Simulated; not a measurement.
# Ionisation potential and electron affinity of LuSb (honeycomb monolayer)

How far do hybrids and GW move each band edge of LuSb (honeycomb monolayer) on an absolute scale?

Program: an electronic-structure code. Level of theory: density functionals and G0W0, plane waves, PAW, Coulomb interaction cut off across the vacuum. Results are calculated unless marked as measured.

In doubt: one-shot GW on d or f shells is unsure (step 6), so the values of those runs are not to be relied on.

## (1) The starting structure

The cell holds 2 atoms: 1 Lu and 1 Sb. Cell: a = 4.979 Å, b = 4.979 Å, c = 23.200 Å, α = 90.0°, β = 90.0°, γ = 120.0°. Vacuum lies along c.

The structure was relaxed with PBE. The runs that relaxed it are not among those shown. Spin-orbit coupling is left out unless a step names it. The default PAW set here is soft_2. Its files were made with PBE. The Coulomb interaction is cut off across the vacuum.

## (2) PBE, 6×6×1 mesh

The cheap functional maps the bands first; the places of the edges decide which points the dearer methods must see.

This step: DFT, PBE, plane waves, PAW.

Input file input.yaml:

```yaml
crystal:
  lattice:
    - [4.9792884768, 0.0, 0.0]
    - [-2.4896442384, 4.3121903137, 0.0]
    - [0.0, 0.0, 23.2]
  atoms:
    - { symbol: Lu, position: [0.3333333333, 0.6666666667, 0.4998709383] }
    - { symbol: Sb, position: [0.6666666667, 0.3333333333, 0.5001290617] }
  periodic: [true, true, false]
kpoints:
  mp_grid: { grid: [6, 6, 1] }
  band_path:
    path:
      - [0, 0, 0]
      - [0.5, 0, 0]
      - [0.3333333333333, 0.3333333333333, 0]
      - [0, 0, 0]
    npoints: 10
hamiltonian:
  xc: pbe
scf:
  occupations: { method: fermi_dirac, width: 0.02 }
  n_extra_bands: 4
output:
  eigenvalues: true
  forces: true
  stress: true
  write_density: true
  write_potential: true
  elf: true
  volumetric_format: npy
```

Launch:

```console
$ dft run input.yaml --threads 4 --pin off --max-ram 13824MiB --backend cpu --events-out ev --progress --plain --runs-dir out
```

Numbers of over 12 decimals in the logs are rounded to 6 here.

Log:

```text
scf.n_extra_bands = 4 over 20 filled bands (N_el = 40.0): the run solves 24 bands
Engine: dft, aarch64-unknown-linux-gnu
Pseudopotentials: kind: paw
Pseudopotential: Lu, paw, valence charge 25, recommended cutoff 420 eV (normal), Lu.paw
Pseudopotential: Sb, paw, valence charge 15, recommended cutoff 420 eV (normal), Sb.paw
Functional definition: PBE
  parameter kappa = 0.804
  parameter beta = 0.066725
  exchange = pbe_x(kappa = kappa, mu = beta*pi^2/3)
  correlation = pbe_c(beta = beta)
Crystal: 2 atoms, lattice volume = 498.142 Å³
Basis set: ecut = 420 eV, 9731 PW (Γ), exchange–correlation on 72×72×320 points (8 copies of the dense FFT grid, shifted against one another)
Bands: 24, of which v1, the nominal top of the filled ones, is band 20 counted from 1 (19 counted from 0)
Symmetry: 6 space group operations
Space group: P3m1 (ITA 156), of the structure as read, at distance tolerance 7.9e-5 Å
k-points: 7 of 36 (time reversal used)
Non-local potential: Lu, projectors of the file, l = 0: 3, l = 1: 2, l = 2: 2, l = 3: 3
Non-local potential: Sb, projectors of the file, l = 0: 2, l = 1: 2, l = 2: 2, l = 3: 2
PAW form: soft (Blöchl's): semilocal exchange-correlation on the pseudo side does not see the compensation charge
PAW one-centre angular grid: Lu, 590 points (default); XC on 64 Gauss nodes
PAW one-centre angular grid: Sb, 590 points (default); XC on 64 Gauss nodes
Initial density: superposition of atomic densities (neutral atoms: chi_scale 0, normalization atom), corrected by the library's trained network
Initial wavefunctions: pseudopotential atomic-orbital guess
Functional: x = pbe(κ = 0.804, μ = 0.219515), c = pbe(β = 0.066725)
SCF iter   1: F=—  HF=-21216.661567 eV  |F-HF|=—  |Δ(HF+E_count)|=         —  Δρ=1.30e-3  dr2=1.75e-2  ethr=1.77e-3  ⟨swp⟩=12.0  Hψ=1174  notcnv=0
preconditioner: auto → Resta (q_TF=auto, 1.792 Å⁻¹)  ε∞=2.3  [insulator: Δε(μ)=1.642 eV  Ē_g=6.819 eV  σ=0.020 eV  W_gap=1.00  n_scr=54 (ndim 8)  ℏωp=7.8 eV  f_vac=0.794  D(μ)=0.00/eV (n_scr^D=0)  ε∞_Penn≈2.3  vacuum switching on, ρ_ref=3.4e-3 e/Å³]
SCF iter   2: F=—  HF=-21216.661771 eV  |F-HF|=—  |Δ(HF+E_count)|=   2.03e-4  Δρ=6.43e-4  dr2=2.86e-3  ethr=4.37e-5  ⟨swp⟩=4.1  Hψ=477  notcnv=0
SCF iter   3: F=—  HF=-21216.662555 eV  |F-HF|=—  |Δ(HF+E_count)|=   7.84e-4  Δρ=3.37e-4  dr2=8.59e-4  ethr=7.16e-6  ⟨swp⟩=2.4  Hψ=358  notcnv=0
SCF iter   4: F=—  HF=-21216.662600 eV  |F-HF|=—  |Δ(HF+E_count)|=   4.50e-5  Δρ=1.50e-4  dr2=1.19e-4  ethr=2.15e-6  ⟨swp⟩=3.0  Hψ=410  notcnv=0
SCF iter   5: F=—  HF=-21216.662693 eV  |F-HF|=—  |Δ(HF+E_count)|=   9.29e-5  Δρ=3.95e-5  dr2=1.18e-5  ethr=2.97e-7  ⟨swp⟩=2.7  Hψ=336  notcnv=0
SCF iter   6: F=—  HF=-21216.662642 eV  |F-HF|=—  |Δ(HF+E_count)|=   5.09e-5  Δρ=1.11e-5  dr2=6.99e-7  ethr=2.95e-8  ⟨swp⟩=3.4  Hψ=358  notcnv=0
SCF iter   7: F=-21216.662644 eV  HF=-21216.662644 eV  |F-HF|=8.29e-8  |Δ(HF+E_count)|=   1.60e-6  Δρ=3.33e-6  dr2=8.82e-8  ethr=2.50e-10  ⟨swp⟩=19.1  Hψ=2035  notcnv=0
SCF 1 converged in 7 iterations: F = -21216.662644 eV  dr2 = 8.82e-8
  Residual-converged pass: ⟨swp⟩=1.0  Hψ=196  notcnv=0  max |occ|·‖R‖ = 7.0e-9 eV (tolerance 1.0e-8 eV)  dr2=8.82e-8  dr2_onsite=4.37e-8  max |Δocc| = 0.0e0
[...]
NSCF: frozen V_eff on 31 k-points
WARN: The input density's exchange-correlation potential varies sharply where the density is thin. Do not read a vacuum level from v_tot or v_xc, or from such a field of the output density. On a cell that repeats whose density bears no net charge and no dipole along the vacuum's axis use v_es (v_loc + v_h of the components); under efield.dipole_correction with no amplitude use v_es + v_field, which holds any external [...]
SCF converged after 7 iterations
Free energy (F): -21216.662644 eV
Harris-Foulkes:  -21216.662644 eV  (|F-HF|=8.29e-8)
Internal energy: -21216.662644 eV  (E = F + TS)
E sigma→0 (E₀):  -21216.662644 eV
Fermi energy:    -4.022941 eV
--- Per-component energies (eV) ---
  E_band       = -828.894123
  E_kinetic    = 622.048187
  E_local      = -44453.647750  (includes V_loc(G=0)·N_el)
  E_nonlocal   = 941.043336
  E_hartree    = 21278.914504
  E_xc         = -354.323198
  E_vxc        = -351.403811  (∫ρ·V_xc dr)
  E_paw        = -11951.338111  (= ΣΔE_a)
  E_vpaw       = -144.753318  (= ΣTr[D̂ρ^β])
  E_aug_tail   = 0.000033  (compensation charges beyond the density's cutoff)
  E_ewald      = 12700.640354
  E_smearing   = -0.000000  (= −TS)
  E_closure    = -0.000000  (closes the sum)
  Σ components = -21216.662644   (vs F -21216.662644, Δ=0.00e0)
--- Forces (eV/Å), atoms counted from 1 ---
  atom   1  Lu    -0.00000000    -0.00000000     0.00075674
  atom   2  Sb     0.00000000     0.00000000    -0.00088900
  max |Σ_I F_I| component: 1.32e-4 eV/Å
--- 2D stress c σ (N/m, compression-positive) ---
       -0.024985       0.000000       0.000000
        0.000000      -0.024985       0.000000
        0.000000       0.000000       0.000000
  P = ½ c Tr σ = -0.0250 N/m
--- Band table (eV; the first three rows and the last of 7) ---
  k-point 0: bands = [... 16 lower, -9.9312, -5.6067, -5.6067, -4.9655, -3.2096, -1.9353, -1.9353, -0.9896]
  k-point 1: bands = [... 16 lower, -9.9346, -6.0071, -5.4540, -4.9633, -2.9859, -1.9968, -1.8404, -0.8183]
  k-point 2: bands = [... 16 lower, -9.9477, -6.6106, -5.0918, -4.9503, -2.7610, -2.1122, -1.9869, -1.6756]
  k-point 6: bands = [... 16 lower, -9.9558, -6.6986, -5.4233, -4.8954, -2.7029, -2.6568, -2.4235, -1.0171]
```

Elapsed: 6.3 s, on 4 threads of Arm Neoverse V1, shared host; peak memory 0.78 GiB.

Numbers from this step:

| Quantity | Value |
| --- | --- |
| filled bands | 20 |
| gap | 1.657 eV |
| valence top at | M |
| conduction bottom at | Γ |
| least direct gap | 1.756 eV |
| cell height | 23.2 Å |
| thickness between outer atoms | 0.005988 Å |
| ionisation potential (top face) | 4.874 eV |
| electron affinity (top face) | 3.218 eV |

The gap is indirect, with the least direct gap 0.10 eV higher.

Table of planar mean of the electrostatic potential energy by height above the sheet's middle:

```
height above the sheet's middle (Å)  planar mean of the electrostatic potential energy (eV)
                              -6.96                                                -0.00872
                              -6.53                                                -0.00872
                              -6.24                                                -0.00873
                              -5.80                                                -0.00877
                              -5.51                                                -0.00883
                              -5.08                                                -0.00903
                              -4.64                                                -0.00962
                              -4.35                                                 -0.0105
                              -3.92                                                 -0.0138
                              -3.62                                                 -0.0189
                              -3.19                                                 -0.0371
                              -2.75                                                 -0.0873
                              -2.46                                                  -0.163
                              -2.03                                                  -0.431
                              -1.74                                                  -0.829
                              -1.30                                                   -2.20
                              -0.87                                                   -6.05
                              -0.58                                                   -10.5
                              -0.14                                                   -15.5
                               0.14                                                   -15.4
                               0.58                                                   -10.5
                               0.87                                                   -6.03
                               1.30                                                   -2.19
                               1.74                                                  -0.811
                               2.03                                                  -0.412
                               2.46                                                  -0.145
                               2.75                                                 -0.0694
                               3.19                                                 -0.0194
                               3.62                                                -0.00133
                               3.92                                                 0.00368
                               4.35                                                 0.00692
                               4.64                                                 0.00782
                               5.08                                                 0.00840
                               5.51                                                 0.00860
                               5.80                                                 0.00865
                               6.24                                                 0.00869
                               6.53                                                 0.00870
                               6.96                                                 0.00871
```

## (3) r2SCAN, 6×6×1 mesh

The meta-GGA depends on the orbitals through the kinetic-energy density, which usually opens the gap somewhat.

This step: DFT, r2SCAN, plane waves, PAW.

Input file input.yaml:

```yaml
crystal:
  lattice:
    - [4.9792884768, 0.0, 0.0]
    - [-2.4896442384, 4.3121903137, 0.0]
    - [0.0, 0.0, 23.2]
  atoms:
    - { symbol: Lu, position: [0.3333333333, 0.6666666667, 0.4998709383] }
    - { symbol: Sb, position: [0.6666666667, 0.3333333333, 0.5001290617] }
  periodic: [true, true, false]
kpoints:
  mp_grid: { grid: [6, 6, 1] }
  band_path:
    path: [[0.0, 0.0, 0.0], [0.5, 0.0, 0.0], [0.3333333333, 0.3333333333, 0.0]]
    npoints: 1
hamiltonian:
  xc: r2scan
scf:
  occupations: { method: fixed }
  n_extra_bands: 4
output:
  eigenvalues: true
  forces: true
  stress: true
```

Log:

```text
[...]
Crystal: 2 atoms, lattice volume = 498.142 Å³
Basis set: ecut = 500 eV, 12547 PW (Γ), exchange–correlation on 160×160×720 points (64 copies of the dense FFT grid, shifted against one another)
Bands: 24, of which v1, the nominal top of the filled ones, is band 20 counted from 1 (19 counted from 0)
Symmetry: 6 space group operations
[...]
k-points: 7 of 36 (time reversal used)
[...]
SCF iter   1: F=—  HF=-21242.840373 eV  |F-HF|=—  |Δ(HF+E_count)|=         —  Δρ=2.65e-3  dr2=4.22e-2  dr2_τ=1.35e-2  ethr=1.77e-3  ⟨swp⟩=6.0  Hψ=823  notcnv=0  defer=10
[...]
SCF iter   8: F=-21242.844573 eV  HF=-21242.844573 eV  |F-HF|=4.81e-8  |Δ(HF+E_count)|=   3.93e-7  Δρ=2.41e-6  dr2=8.76e-8  dr2_τ=2.69e-9  ethr=2.50e-10  ⟨swp⟩=15.9  Hψ=1236  notcnv=0
SCF 1 converged in 8 iterations: F = -21242.844573 eV  dr2 = 8.76e-8
[...]
NSCF: frozen V_eff on 3 k-points
SCF converged after 8 iterations
Free energy (F): -21242.844573 eV
[...]
Internal energy: -21242.844573 eV  (E = F + TS)
E sigma→0 (E₀):  -21242.844573 eV
Fermi energy:    -5.076148 eV
[...]
--- Forces (eV/Å), atoms counted from 1 ---
  atom   1  Lu    -0.00000000    -0.00000000     0.00215453
  atom   2  Sb    -0.00000000     0.00000000    -0.00210841
  max |Σ_I F_I| component: 4.61e-5 eV/Å
--- 2D stress c σ (N/m, compression-positive) ---
       -0.406451       0.000000       0.000000
        0.000000      -0.406451       0.000000
        0.000000       0.000000       0.000000
  P = ½ c Tr σ = -0.4065 N/m
--- Band table (eV; the first three rows and the last of 7) ---
  k-point 0: bands = [... 16 lower, -10.1292, -5.8282, -5.8282, -5.1782, -2.9559, -1.7528, -1.7528, -0.6467]
  k-point 1: bands = [... 16 lower, -10.1331, -6.2014, -5.6743, -5.1679, -2.7548, -1.8218, -1.6629, -0.5367]
  k-point 2: bands = [... 16 lower, -10.1479, -6.7919, -5.3135, -5.1392, -2.5228, -1.9509, -1.8260, -1.5166]
  k-point 6: bands = [... 16 lower, -10.1548, -6.8483, -5.6553, -5.0761, -2.6006, -2.5327, -2.1990, -0.7871]
```

Elapsed: 9.3 s, on 4 threads; peak memory 1.7 GiB.

Numbers from this step:

```
gap                             : 2.120 eV
valence top at                  : K
conduction bottom at            : Γ
least direct gap                : 2.222 eV
cell height                     : 23.2 Å
thickness between outer atoms   : 0.005988 Å
ionisation potential (top face) : 5.085 eV
electron affinity (top face)    : 2.965 eV
```

The gap stands +0.46 eV against PBE, and the valence top moves to (0.333, 0.333, 0.000).

## (4) HSE06, 3×3×1 mesh

HSE06 mixes in a quarter of exact exchange at short range. Exchange couples all pairs of k points, which makes a full band path dear, so levels are read on the mesh and at chosen points.

This step: DFT, HSE06, plane waves, PAW.

Changes to input.yaml since step 3:

```diff
@@ -10,3 +10,3 @@
 kpoints:
-  mp_grid: { grid: [6, 6, 1] }
+  mp_grid: { grid: [3, 3, 1] }
   band_path:
@@ -15,3 +15,3 @@
 hamiltonian:
-  xc: r2scan
+  xc: hse06
 scf:
@@ -19,5 +19,8 @@
   n_extra_bands: 4
+  convergence: { dr2_threshold: 1.0e-10 }
 output:
   eigenvalues: true
-  forces: true
-  stress: true
+  write_density: true
+  write_potential: true
+  elf: true
+  volumetric_format: npy
```

Log:

```text
[...]
davidson cushion auto → on  (no smearing: the cushion is to keep the highest requested band from converging to the state above it; pin scf.eigensolver.cushion to override)
Crystal: 2 atoms, lattice volume = 498.142 Å³
Basis set: ecut = 420 eV, 9731 PW (Γ)
Bands: 24, of which v1, the nominal top of the filled ones, is band 20 counted from 1 (19 counted from 0)
Symmetry: 6 space group operations
[...]
k-points: 3 of 9 (time reversal used)
[...]
Internal energy: -21220.995865 eV  (E = F + TS)
E sigma→0 (E₀):  -21220.995865 eV
Fermi energy:    -5.246209 eV
[...]
--- Band table (eV) ---
  k-point 0: bands = [... 16 lower, -13.0471, -6.1022, -6.1022, -5.3857, -2.8387, -1.3945, -1.3945, -0.5647]
  k-point 1: bands = [... 16 lower, -13.0348, -7.1710, -5.5670, -5.3221, -2.3292, -1.6207, -1.6051, -1.3382]
  k-point 2: bands = [... 16 lower, -13.0228, -7.2455, -5.9513, -5.2462, -2.4033, -2.2975, -1.8923, -0.4736]
  the weakly bound empty levels are not read free of the cell's end (exact_exchange)
[key lines of the parts left out:]
Free energy (F): -21220.995865 eV
```

Run time: 45 s. Hardware: 4 threads; peak memory 1.4 GiB.

This step gave:

| Property | Result |
| --- | --- |
| gap | 2.408 eV |
| valence top at | K |
| conduction bottom at | Γ |
| least direct gap | 2.547 eV |
| ionisation potential (top face) | 5.255 eV |
| electron affinity (top face) | 2.848 eV |

The gap stands +0.75 eV against PBE, and the valence top moves to (0.333, 0.333, 0.000).

## (5) PBE0, 3×3×1 mesh

PBE0 keeps its quarter of exact exchange at all distances, which suits crystals with ε∞ near 4 best.

This step: DFT, PBE0, plane waves, PAW.

Changes to input.yaml since step 4:

```diff
@@ -15,3 +15,3 @@
 hamiltonian:
-  xc: hse06
+  xc: pbe0
 scf:
@@ -19,8 +19,3 @@
   n_extra_bands: 4
-  convergence: { dr2_threshold: 1.0e-10 }
 output:
   eigenvalues: true
-  write_density: true
-  write_potential: true
-  elf: true
-  volumetric_format: npy
```

Log:

```text
[...]
Crystal: 2 atoms, lattice volume = 498.142 Å³
Basis set: ecut = 420 eV, 9731 PW (Γ)
Bands: 24, of which v1, the nominal top of the filled ones, is band 20 counted from 1 (19 counted from 0)
Symmetry: 6 space group operations
[...]
k-points: 3 of 9 (time reversal used)
[...]
SCF iter   1: F=—  HF=-21216.660460 eV  |F-HF|=—  |Δ(HF+E_count)|=         —  Δρ=1.13e-3  dr2=1.35e-2  ethr=1.77e-3  ⟨swp⟩=9.3  Hψ=309  notcnv=0
[...]
Internal energy: -21217.942242 eV  (E = F + TS)
E sigma→0 (E₀):  -21217.942242 eV
Fermi energy:    -5.616314 eV
[...]
--- Band table (eV) ---
  k-point 0: bands = [... 16 lower, -13.4739, -6.4871, -6.4871, -5.7665, -2.4953, -1.0248, -1.0248, -0.2389]
  k-point 1: bands = [... 16 lower, -13.4599, -7.5705, -5.9314, -5.6971, -1.9698, -1.2569, -1.2526, -0.9904]
  k-point 2: bands = [... 16 lower, -13.4429, -7.6307, -6.3289, -5.6163, -2.0675, -1.9560, -1.5128, -0.1270]
  the weakly bound empty levels are not read free of the cell's end (exact_exchange)
[key lines of the parts left out:]
Free energy (F): -21217.942242 eV
```

The job ended after 45 s (4 threads; peak memory 1.4 GiB).

This step gave:

| Property | Result |
| --- | --- |
| gap | 3.121 eV |
| valence top at | K |
| conduction bottom at | Γ |
| least direct gap | 3.271 eV |
| ionisation potential (top face) | 5.625 eV |
| electron affinity (top face) | 2.504 eV |

The gap stands +1.46 eV against PBE, and the valence top moves to (0.333, 0.333, 0.000).

## (6) G0W0@PBE, 128 bands, 3×3×1 mesh

Now the one-shot GW correction: screening in the RPA, then the self-energy of the levels asked for.

This step: G0W0 on PBE, plane waves, PAW.

Changes to input.yaml since step 5:

```diff
@@ -11,11 +11,11 @@
   mp_grid: { grid: [3, 3, 1] }
-  band_path:
-    path: [[0.0, 0.0, 0.0], [0.5, 0.0, 0.0], [0.3333333333, 0.3333333333, 0.0]]
-    npoints: 1
 hamiltonian:
-  xc: pbe0
+  xc: pbe
 scf:
   occupations: { method: fixed }
-  n_extra_bands: 4
-output:
-  eigenvalues: true
+gw:
+  n_empty_bands: 108
+  ecut_chi: 21.0
+  qp_bands: [v2, c2]
+  qp_kpoints: band_edges
+  screening: { model: contour_deformation }
```

Log:

```text
[...]
Crystal: 2 atoms, lattice volume = 498.142 Å³
Basis set: ecut = 420 eV, 9731 PW (Γ)
Bands: 24, of which v1, the nominal top of the filled ones, is band 20 counted from 1 (19 counted from 0)
Symmetry: 6 space group operations
[...]
k-points: 3 of 9 (time reversal used)
[...]
1    21     -2.7421    -5.4953    -3.7567   -10.0790  0.7102    -1.8757    -1.9150  root
     1    22     -2.0876    -8.0588    -3.9412   -13.0992  0.6951    -0.9053    -0.9884  root
     2    19     -5.4071   -13.5439     1.7604   -11.2425  0.7263    -5.9608    -5.9480  root
     2    20     -4.8819   -12.7016     1.2301   -10.9976  0.7224    -5.3648    -5.3558  root
     2    21     -2.6751    -9.1691    -3.0836   -13.4056  0.7248    -1.4559    -1.5223  root
     2    22     -2.6349    -7.0951    -3.3619   -11.4372  0.7193    -1.6055    -1.6546  root
[key lines of the parts left out:]
SCF converged after 7 iterations
Free energy (F): -21216.665189 eV
Fermi energy:    -4.881889 eV
```

The job ended after 10 s (4 threads; peak memory 1.1 GiB; 38 s of CPU time).

This step gave:

```yaml
bands_summed: 128
plane_waves_in_the_screening_matrix: 95
g0w0_gap_on_the_mesh: 2.876 eV
k_of_the_valence_top: 0, 0.3333, 0
k_of_the_conduction_bottom: 0, 0, 0
starting_gap_on_the_mesh: 1.688 eV
least_direct_g0w0_gap_on_the_computed_points: 3.157 eV
```

The gap on the mesh goes from 1.69 eV to 2.88 eV, a correction of +1.19 eV, though a band edge has moved to another state. The start differs from the 1.66 eV found before because this mesh misses an edge.

(Continued in part 2 of 2.)

[Paths, hosts, dates, memory and timing lines, banners, echoed tables and standing remarks are left out of the program output.]

[Logs are printed without paths, hosts, clocks, repeated set-up lines and the standing remarks that a program may print on its own settings, such as how far it seeks lower states.]

[Runs of the session that timed out or met a known fault of the program may be left out.]

[Cells called generated may have been cut or substituted from an entry of the Crystallography Open Database or the Materials Project.]

[Hosts, paths, dates, database ids (printed as entryN), source tags and the programs' standing remarks are cut or masked in the printed files.]
